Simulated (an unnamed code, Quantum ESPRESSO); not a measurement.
Entries from a set of simulations; values are calculated unless marked as measured.

```
! title: Complex bands of ZnS, zinc blende type, lattice constant set to 5.154 Å
! method: plane-wave DFT, LDA, GBRV ultrasoft pseudopotentials (and 2 further levels or steps)
! program: Quantum ESPRESSO 7.5 and the unnamed code
! settings of one run: cutoff 40 Ry, fixed occupations, nbnd 30, SCF threshold 1.00e-9 Ry, gbrv-lda-1.5 potentials, 6×6×6 k-mesh, mpi ranks 2, pools 2, omp threads 1
! notes: A semilocal gap is too small, often by a third to a half and by more in narrow-gap crystals, so real barriers decay faster.
! gap on the SCF mesh: 2.49 eV
! smallest κ at mid-gap among the four k points, at the zone centre: 0.176 Å⁻¹
! peak of the smallest κ in the stop band at the zone centre: 0.176 Å⁻¹
! peak of the smallest κ in the stop band at (1/2, 0): 0.295 Å⁻¹
! peak of the smallest κ in the stop band at (1/4, 0): 0.298 Å⁻¹
! energy of the peak at the zone centre, over the highest filled level: 1.19 eV
! peak at the zone centre by the unnamed code: 0.176 Å⁻¹
CELL_PARAMETERS angstrom
3.64443 0.00000 0.00000
0.00000 3.64443 0.00000
0.00000 0.00000 5.15400
ATOMIC_POSITIONS crystal
Zn 0.00000 0.00000 0.00000
S 0.50000 0.00000 0.25000
Zn 0.50000 0.50000 0.50000
S 0.00000 0.50000 0.75000
```

Measured cost of this study's runs, whether or not they are used above (LDA, ZnS, 4 atoms), on shared hosts:

| program | run | k-mesh | cutoff | hardware | wall time |
| --- | --- | --- | --- | --- | --- |
| unnamed code | SCF and transmission | 6×6×6 | 420 eV | 2 threads of Intel Xeon Platinum 8375C at 2.90GHz (Ice Lake) | 10 s |

Each time is that of one step. Some steps read the files of earlier runs, which need not all be listed here.

[Logs are printed without paths, hosts, clocks, repeated set-up lines and the standing remarks that a program may print on its own settings, such as how far it seeks lower states.]

[Hosts, paths, dates, database ids (printed as entryN), source tags and the programs' standing remarks are cut or masked in the printed files.]

[Maps of the electrostatic potential energy from the unnamed code leave out the sawtooth potential of an applied field or a dipole correction, so their vacuum need not be flat; planar profiles and work functions include it.]
